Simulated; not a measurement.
**Se on Cr(100): change of the work function**

Aim: the work function of Cr(100) at several coverages of Se (hollow site), and the dipole that each adsorbate carries.

Method: plane-wave DFT, PBE, built-in PAW, in the first sound run; inputs show where later runs differ.

Report form: the programs' logs are mostly left out.

## (1) The starting structure

The cell holds 5 atoms: 5 Cr. Its edges and angles: a = 2.880 Å, b = 2.880 Å, c = 23.760 Å, α = 90.0°, β = 90.0°, γ = 90.0°. Vacuum lies along c.

## (2) The clean slab

The bare slab comes first, as the zero from which every change is counted. The two lowest layers are held at bulk places and the upper ones relax. The dipole correction removes the false field that a one-sided slab makes across the periodic vacuum, so each face gets a flat vacuum level of its own.

File input.yaml:

```yaml
crystal:
  lattice:
    - [2.88, 0.0, 0.0]
    - [0.0, 2.88, 0.0]
    - [0.0, 0.0, 23.76]
  atoms:
    - { symbol: Cr, position: [0.0, 0.0, 0.3787878788], spin: 2.0 }
    - { symbol: Cr, position: [0.5, 0.5, 0.4393939394], spin: -2.0 }
    - { symbol: Cr, position: [0.0, 0.0, 0.5], spin: 2.0 }
    - { symbol: Cr, position: [0.5, 0.5, 0.5606060606], spin: -2.0 }
    - { symbol: Cr, position: [0.0, 0.0, 0.6212121212], spin: 2.0 }
magnetization:
  spin_polarized: true
kpoints:
  mp_grid: { grid: [10, 10, 1] }
hamiltonian:
  xc: pbe
scf:
  occupations: { method: fermi_dirac, width: 0.1 }
  convergence: { dr2_threshold: 1.0e-08 }
efield:
  axis: 3
  dipole_correction: true
  ramp_position: 0.97
  ramp_width: 0.06
relax:
  f_tol: 0.02
  max_steps: 60
  constraints: [{ sites: [0, 1] }]
output:
  write_potential: true
  write_density: true
  volumetric_format: npy
```

Command:

```sh
dft run input.yaml --threads 4 --pin off --max-ram 12288MiB --backend cpu --events-out ev --progress --plain --runs-dir out
```

Run time: 64 s. Hardware: 4 threads of Arm Neoverse V1, shared host; peak memory 0.7 GiB.

Relaxation path:

| step | energy less that of the first step (eV) | largest force component (eV/Å) |
| --- | --- | --- |
| 1 | 0.0000 | 0.5129 |
| 2 | -0.0151 | 0.3112 |
| 3 | -0.0227 | 0.0241 |
| 4 | -0.0227 | 0.0157 |

The run keeps the 8 symmetry operations that it works with, so distortions that break them were not tested.

The atoms that moved most (Å):

| atom | dx | dy | dz | length |
| --- | --- | --- | --- | --- |
| Cr5 | 0.000 | 0.000 | -0.061 | 0.061 |
| Cr4 | 0.000 | 0.000 | 0.034 | 0.034 |
| Cr3 | 0.000 | 0.000 | -0.006 | 0.006 |

Final coordinates:

```xyz
5
Lattice="2.8800 0.0000 0.0000 0.0000 2.8800 0.0000 0.0000 0.0000 23.7600" Properties=species:S:1:pos:R:3
Cr    0.0000    0.0000    9.0000
Cr    1.4400    1.4400   10.4400
Cr    0.0000    0.0000   11.8736
Cr    1.4400    1.4400   13.3544
Cr    0.0000    0.0000   14.6989
```

This step gave:

```yaml
energy_at_zero_smearing: -16885.4863 eV
total_moment: 3.987 μB
site_moments: 2.595, -1.526, 1.284, -1.434, 2.381 μB
work_function_upper_face: 3.697 eV
dipole_along_the_normal: -2.74e-4 e·Å
```

Running mean over 1.44 Å of the planar mean; the ramp of the sawtooth is left out. Electron's electrostatic potential energy less the Fermi level against z:

```csv
z (Å),electron's electrostatic potential energy less the Fermi level (eV)
3,3.69
4,3.69
5,3.68
6,3.62
7,3.11
8,-1.38
9,-8.94
10,-9.83
11,-9.93
12,-9.66
13,-9.70
14,-10.6
15,-7.53
16,0.946
17,3.40
18,3.66
19,3.69
20,3.70
```

Site moment by atom:

```
atom  site moment (μB)
 Cr1              2.60
 Cr2             -1.53
 Cr3              1.28
 Cr4             -1.43
 Cr5              2.38
```

The relaxation took 4 steps and lowered the energy by 0.023 eV; the largest force on the free atoms ends at 0.016 eV/Å.

The work function of the upper face is 3.70 eV.

## (3) Adsorbate added, k-mesh 5×5×1, coverage 0.25 ML

System of this step: Se/Cr(100). The cell holds 21 atoms: 20 Cr and 1 Se. Its edges and angles: a = 5.760 Å, b = 5.760 Å, c = 25.501 Å, α = 90.0°, β = 90.0°, γ = 90.0°. Vacuum lies along c.

The clean slab as it ended is repeated in the plane and the adsorbate is set on one face; the cell's size fixes the coverage, and the k-mesh shrinks with it to keep the sampling density about even. Adsorbate and upper layers relax, since the dipole depends on the height.

File input.yaml:

```yaml
crystal:
  lattice:
    - [5.76, 0.0, 0.0]
    - [0.0, 5.76, 0.0]
    - [0.0, 0.0, 25.5012778752]
  atoms:
    - { symbol: Cr, position: [0.0, 0.0, 0.3529234905], spin: 2.6 }
    - { symbol: Cr, position: [0.25, 0.25, 0.409391249], spin: -1.53 }
    - { symbol: Cr, position: [0.0, 0.0, 0.4656072306], spin: 1.28 }
    - { symbol: Cr, position: [0.25, 0.25, 0.5236747267], spin: -1.43 }
    - { symbol: Cr, position: [0.0, 0.0, 0.5763994989], spin: 2.38 }
    - { symbol: Cr, position: [0.0, 0.5, 0.3529234905], spin: 2.6 }
    - { symbol: Cr, position: [0.25, 0.75, 0.409391249], spin: -1.53 }
    - { symbol: Cr, position: [0.0, 0.5, 0.4656072306], spin: 1.28 }
    - { symbol: Cr, position: [0.25, 0.75, 0.5236747267], spin: -1.43 }
    - { symbol: Cr, position: [0.0, 0.5, 0.5763994989], spin: 2.38 }
    - { symbol: Cr, position: [0.5, 0.0, 0.3529234905], spin: 2.6 }
    - { symbol: Cr, position: [0.75, 0.25, 0.409391249], spin: -1.53 }
    - { symbol: Cr, position: [0.5, 0.0, 0.4656072306], spin: 1.28 }
    - { symbol: Cr, position: [0.75, 0.25, 0.5236747267], spin: -1.43 }
    - { symbol: Cr, position: [0.5, 0.0, 0.5763994989], spin: 2.38 }
    - { symbol: Cr, position: [0.5, 0.5, 0.3529234905], spin: 2.6 }
    - { symbol: Cr, position: [0.75, 0.75, 0.409391249], spin: -1.53 }
    - { symbol: Cr, position: [0.5, 0.5, 0.4656072306], spin: 1.28 }
    - { symbol: Cr, position: [0.75, 0.75, 0.5236747267], spin: -1.43 }
    - { symbol: Cr, position: [0.5, 0.5, 0.5763994989], spin: 2.38 }
    - { symbol: Se, position: [0.25, 0.25, 0.6470765095] }
magnetization:
  spin_polarized: true
kpoints:
  mp_grid: { grid: [5, 5, 1] }
hamiltonian:
  xc: pbe
scf:
  occupations: { method: fermi_dirac, width: 0.1 }
  convergence: { dr2_threshold: 1.0e-08 }
efield:
  axis: 3
  dipole_correction: true
  ramp_position: 0.97
  ramp_width: 0.06
relax:
  f_tol: 0.02
  max_steps: 60
  constraints: [{ sites: [0, 1, 5, 6, 10, 11, 15, 16] }]
output:
  bader: true
  dos: { projected: true, e_range: [-8, 4] }
  write_potential: true
  write_density: true
  volumetric_format: npy
  elf: true
```

Elapsed: 11 min, on 4 threads; peak memory 4.4 GiB; 43 min of CPU time.

Relaxation path:

| step | energy less that of the first step (eV) | largest force component (eV/Å) |
| --- | --- | --- |
| 1 | 0.0000 | 1.6173 |
| 2 | -0.2334 | 0.3688 |
| 3 | -0.2592 | 0.0761 |
| 4 | -0.2623 | 0.0143 |

Forces are held to the 8 operations that the run works with; a distortion that breaks them can't arise in this run.

The atoms that moved most (Å):

```csv
atom,dx,dy,dz,length
Se21,0.000,0.000,-0.311,0.311
Cr19,0.000,0.000,-0.031,0.031
Cr20,0.008,0.008,0.000,0.011
Cr15,0.008,-0.008,0.000,0.011
Cr10,-0.008,0.008,0.000,0.011
Cr5,-0.008,-0.008,0.000,0.011
Cr9,0.000,0.000,-0.010,0.010
Cr14,0.000,0.000,-0.010,0.010
```

The relaxed structure:

```xyz
21
Lattice="5.7600 0.0000 0.0000 0.0000 5.7600 0.0000 0.0000 0.0000 25.5013" Properties=species:S:1:pos:R:3
Cr    0.0000    0.0000    9.0000
Cr    1.4400    1.4400   10.4400
Cr   -0.0023   -0.0023   11.8760
Cr    1.4400    1.4400   13.3516
Cr   -0.0080   -0.0080   14.6989
Cr    0.0000    2.8800    9.0000
Cr    1.4400    4.3200   10.4400
Cr   -0.0023    2.8823   11.8760
Cr    1.4400    4.3200   13.3442
Cr   -0.0080    2.8880   14.6989
Cr    2.8800    0.0000    9.0000
Cr    4.3200    1.4400   10.4400
Cr    2.8823   -0.0023   11.8760
Cr    4.3200    1.4400   13.3442
Cr    2.8880   -0.0080   14.6989
Cr    2.8800    2.8800    9.0000
Cr    4.3200    4.3200   10.4400
Cr    2.8823    2.8823   11.8760
Cr    4.3200    4.3200   13.3234
Cr    2.8880    2.8880   14.6989
Se    1.4400    1.4400   16.1899
```

This step gave:

- energy at zero smearing: -73014.1326 eV
- total moment: 14.91 μB
- work function, upper face: 4.294 eV
- work function, lower face: 3.705 eV
- dipole along the normal: -0.1080 e·Å
- step between the vacuum levels: 0.5891 eV

Running mean over 1.44 Å of the planar mean; the ramp of the sawtooth is left out. Electron's electrostatic potential energy less the Fermi level against z:

| z (Å) | electron's electrostatic potential energy less the Fermi level (eV) |
| --- | --- |
| 3.0 | 3.70 |
| 3.5 | 3.70 |
| 4.0 | 3.70 |
| 4.5 | 3.70 |
| 5.0 | 3.70 |
| 5.5 | 3.68 |
| 6.0 | 3.64 |
| 6.5 | 3.51 |
| 7.0 | 3.12 |
| 7.5 | 1.97 |
| 8.0 | -1.37 |
| 8.5 | -5.88 |
| 9.0 | -8.93 |
| 9.5 | -9.68 |
| 10.0 | -9.82 |
| 10.5 | -9.89 |
| 11.0 | -9.91 |
| 11.5 | -9.86 |
| 12.0 | -9.72 |
| 12.5 | -9.63 |
| 13.0 | -9.77 |
| 13.5 | -10.3 |
| 14.0 | -10.6 |
| 14.5 | -10.1 |
| 15.0 | -8.13 |
| 15.5 | -4.40 |
| 16.0 | -0.785 |
| 16.5 | 1.27 |
| 17.0 | 2.62 |
| 17.5 | 3.62 |
| 18.0 | 4.14 |
| 18.5 | 4.26 |
| 19.0 | 4.28 |
| 19.5 | 4.29 |
| 20.0 | 4.29 |
| 20.5 | 4.29 |
| 21.0 | 4.29 |
| 21.5 | 4.29 |
| 22.0 | 4.29 |
| 22.5 | 4.29 |

The density of states has structure finer than the step of the table below, so its rows give means over 0.25 eV, whole bins alone (the curve runs from -8 to 1.98 eV). Peaks (eV: height): total -2.410: 64.6, -2.080: 96.8, -1.980: 84.6, 1.050: 97.5, 1.290: 67.0, 1.500: 64.8, 1.620: 62.6; up -2.590: 29.8, -2.380: 39.0, -2.080: 65.6, -1.980: 48.8, 1.110: 33.5, 1.320: 31.9, 1.620: 33.2; down -2.410: 33.3, -1.980: 35.8, 1.050: 66.0, 1.140: 48.7, 1.290: 46.6, 1.410: 43.0, 1.500: 35.8.

The density of states by energy, zero at the Fermi level; means over each step; values in states/eV a cell:

```csv
energy (eV),total,up,down
-7.50,0,0,0
-7.25,0.0118,0.0103,0.00148
-7.00,1.07,0.576,0.497
-6.75,1.27,0.635,0.636
-6.50,1.53,0.824,0.709
-6.25,2.25,1.08,1.16
-6.00,0.992,0.488,0.504
-5.75,0.684,0.374,0.311
-5.50,4.52,2.64,1.88
-5.25,3.09,1.46,1.62
-5.00,5.16,2.75,2.40
-4.75,5.82,4.21,1.61
-4.50,9.56,5.75,3.81
-4.25,10.5,5.33,5.18
-4.00,15.1,6.59,8.55
-3.75,17.7,8.77,8.93
-3.50,19.9,11.4,8.48
-3.25,21.1,12.0,9.13
-3.00,22.5,13.2,9.32
-2.75,28.4,14.5,14.0
-2.50,32.2,18.0,14.2
-2.25,31.8,15.4,16.4
-2.00,48.6,32.9,15.7
-1.75,31.6,17.9,13.7
-1.50,34.2,17.0,17.2
-1.25,34.4,17.5,17.0
-1.00,37.7,21.9,15.8
-0.75,31.2,17.7,13.5
-0.50,19.6,13.1,6.53
-0.25,16.2,12.0,4.26
0.00,12.1,8.95,3.18
0.25,14.7,9.61,5.07
0.50,21.4,11.1,10.3
0.75,20.9,7.44,13.4
1.00,57.6,23.1,34.5
1.25,58.0,24.1,33.9
1.50,44.0,18.5,25.5
1.75,35.0,14.8,20.3
```

Projected DOS per atom over height of the atomic layer and energy from the Fermi level. Layers: Cr4 Cr4 Cr4 Cr4 Cr4 Se from below.

Ten even steps from '_' (0.00 states/eV) to '@' (3.45 states/eV), each cell a mean:
```
==++==++++__
**%%@@%%++__
++==++++++__
--......--__
::......::__
--::::..--__
**==--==++__
++========__
++++++**++..
--====++==::
--++------..
::--==--..__
..::----....
__........##
________..##
__________::
____________
____________
____________
____________
____________
____________
```
Columns: height of the atomic layer (Å) from 9 to 16.2; rows upwards: energy from the Fermi level (eV) from -7.96 to 1.95.

Projected DOS per atom, spin up over height of the atomic layer and energy from the Fermi level. Layers: Cr4 Cr4 Cr4 Cr4 Cr4 Se from below.

Ten even steps from '_' (0.00 states/eV) to '@' (1.79 states/eV), each cell a mean:
```
..##::##::..
::@@%%@@--..
..++--**::__
----..::::__
==......--..
++..==..++..
@@::==::%%..
##::++::**__
@@--##==##..
**--++--**..
==::--::++::
==--==::::__
..::==::..__
....::....==
________..@@
__________::
__________..
____________
____________
____________
____________
____________
```
Columns: height of the atomic layer (Å) from 9 to 16.2; rows upwards: energy from the Fermi level (eV) from -7.96 to 1.95.

Projected DOS per atom, spin down over height of the atomic layer and energy from the Fermi level. Layers: Cr4 Cr4 Cr4 Cr4 Cr4 Se from below.

Ten even steps from '0' (0.00 states/eV) to '9' (1.96 states/eV), each cell a mean:
```
636370
869560
726360
201130
001010
121110
252520
263520
162610
052623
262410
032300
032302
011119
000003
000001
000000
000000
000000
000000
000000
000000
```
Columns: height of the atomic layer (Å) from 9 to 16.2; rows upwards: energy from the Fermi level (eV) from -7.96 to 1.95.

Site moment by atom:

| atom | site moment (μB) |
| --- | --- |
| Cr1 | 2.59 |
| Cr2 | -1.53 |
| Cr3 | 1.25 |
| Cr4 | -1.31 |
| Cr5 | 2.15 |
| Cr6 | 2.59 |
| Cr7 | -1.52 |
| Cr8 | 1.25 |
| Cr9 | -1.36 |
| Cr10 | 2.15 |
| Cr11 | 2.59 |
| Cr12 | -1.52 |
| Cr13 | 1.25 |
| Cr14 | -1.36 |
| Cr15 | 2.15 |
| Cr16 | 2.59 |
| Cr17 | -1.52 |
| Cr18 | 1.25 |
| Cr19 | -1.25 |
| Cr20 | 2.15 |
| Se21 | -0.04 |

Spin density in the ca plane at fractional y = 0.250, with atoms of Cr and Se within 0.2 Å of it.

Ten even steps from '0' (-1.9 e/Å³) to '9' (0.1 e/Å³), each cell a mean:
```
99999999999999999999999999999999999999999999
99999999889999998999999999999999999999999999
99999997458999975689999999999999999999999999
99999985027999960379999999999999999999999999
99999997458999975689999999999999999999999999
99999999889999998999999999999999999999999999
99999999999999999999999999999999999999999999
99999999999999999999999999999999999999999999
99999999999999999999999999999999999999999999
99999998778999987799999999999999999999999999
99999986137999962489999999999999999999999999
99999986137999962489999999999999999999999999
99999998778999987899999999999999999999999999
99999999999999999999999999999999999999999999
99999999999999999999999999999999999999999999
```
Columns run along c (16.0 Å, from fractional 0.29 to 0.92 of the cell), rows up along a (5.8 Å). Atoms in or near the plane, at fractional coordinates: Cr at (0.41, 0.25), Cr at (0.52, 0.25), Cr at (0.41, 0.75), Cr at (0.52, 0.75), Se at (0.63, 0.25).

ELF in the ca plane at fractional y = 0.250, with atoms of Cr and Se within 0.2 Å of it. It is the smooth field of the valence electrons, not physical close to the nuclei.

Values, 8 rows by 16 columns, each cell a mean:
```
0.32 0.41 0.33 0.26 0.43 0.29 0.27 0.39 0.25 0.20 0.07 0.01 0.00 0.00 0.00 0.00
0.36 0.47 0.42 0.65 0.28 0.46 0.60 0.36 0.27 0.04 0.01 0.00 0.00 0.00 0.00 0.00
0.35 0.47 0.36 0.52 0.33 0.39 0.48 0.39 0.25 0.05 0.01 0.00 0.00 0.00 0.00 0.00
0.31 0.38 0.38 0.30 0.43 0.35 0.33 0.37 0.32 0.33 0.12 0.01 0.00 0.00 0.00 0.00
0.32 0.41 0.33 0.25 0.42 0.29 0.27 0.36 0.66 0.75 0.44 0.06 0.00 0.00 0.00 0.00
0.37 0.48 0.42 0.66 0.29 0.46 0.60 0.34 0.52 0.68 0.65 0.12 0.00 0.00 0.00 0.00
0.36 0.48 0.36 0.52 0.33 0.39 0.48 0.35 0.61 0.74 0.61 0.10 0.00 0.00 0.00 0.00
0.31 0.38 0.38 0.31 0.43 0.35 0.33 0.35 0.59 0.69 0.36 0.04 0.00 0.00 0.00 0.00
```
Columns run along c (16.0 Å, from fractional 0.29 to 0.92 of the cell), rows up along a (5.8 Å). Atoms in or near the plane, at fractional coordinates: Cr at (0.41, 0.25), Cr at (0.52, 0.25), Cr at (0.41, 0.75), Cr at (0.52, 0.75), Se at (0.63, 0.25).

Electrostatic potential energy in the ca plane at fractional y = 0.250, with atoms of Cr and Se within 0.2 Å of it. With pseudopotentials it is smooth inside the atoms' cores, unlike the true potential.

Values in eV, 8 rows by 16 columns, each cell a mean:
```
  6   4  -1  -6   3  -3  -5   3   6   7   7   7   7   7   7   7
  7   6 -20 -32   1 -24 -30   3   7   7   7   7   7   7   7   7
  7   5 -16 -28   1 -19 -26   4   7   7   7   7   7   7   7   7
  5   3   2   0   3   1   0   3   5   6   7   7   7   7   7   7
  6   4  -1  -6   3  -2  -5   2  -4  -2   6   7   7   7   7   7
  7   6 -20 -33   1 -23 -31  -1 -12 -11   5   7   7   7   7   7
  7   5 -16 -28   2 -19 -26   0 -13 -11   5   7   7   7   7   7
  6   4   2   0   3   1   0   3   0   2   7   7   7   7   7   7
```
Columns run along c (16.0 Å, from fractional 0.29 to 0.92 of the cell; values clipped at the 3rd and 97th percentile), rows up along a (5.8 Å). Atoms in or near the plane, at fractional coordinates: Cr at (0.41, 0.25), Cr at (0.52, 0.25), Cr at (0.41, 0.75), Cr at (0.52, 0.75), Se at (0.63, 0.25).

The relaxation took 4 steps and lowered the energy by 0.26 eV; the largest force on the free atoms ends at 0.014 eV/Å.

By hand: a sheet of dipoles makes a step −p/(ε₀A) in the electron's potential. With e/ε₀ = 180.95 V·Å, p = -0.1080 e·Å and A = 33.18 Å², that is −180.95 × (-0.1080) / 33.18 = +0.589 eV, and the two vacuum levels of the run differ by +0.589 eV.

The covered face has 4.29 eV, +0.60 eV against the clean one; the bare back face has moved by +0.01 eV, a measure of how thin the slab is.

[end of part 1 of 3]

[Logs are printed without paths, hosts, clocks, repeated set-up lines and the standing remarks that a program may print on its own settings, such as how far it seeks lower states.]

[Hosts, paths, dates, database ids (printed as entryN), source tags and the programs' standing remarks are cut or masked in the printed files.]

[Maps of the electrostatic potential energy from the program leave out the sawtooth potential of an applied field or a dipole correction, so their vacuum need not be flat; planar profiles and work functions include it.]

[The density of states shown here was stored with 400 of the rows of the run's finer table, so its peaks can read low, often by over a quarter, or be missed, and its means over a window can be off by a tenth or more.]
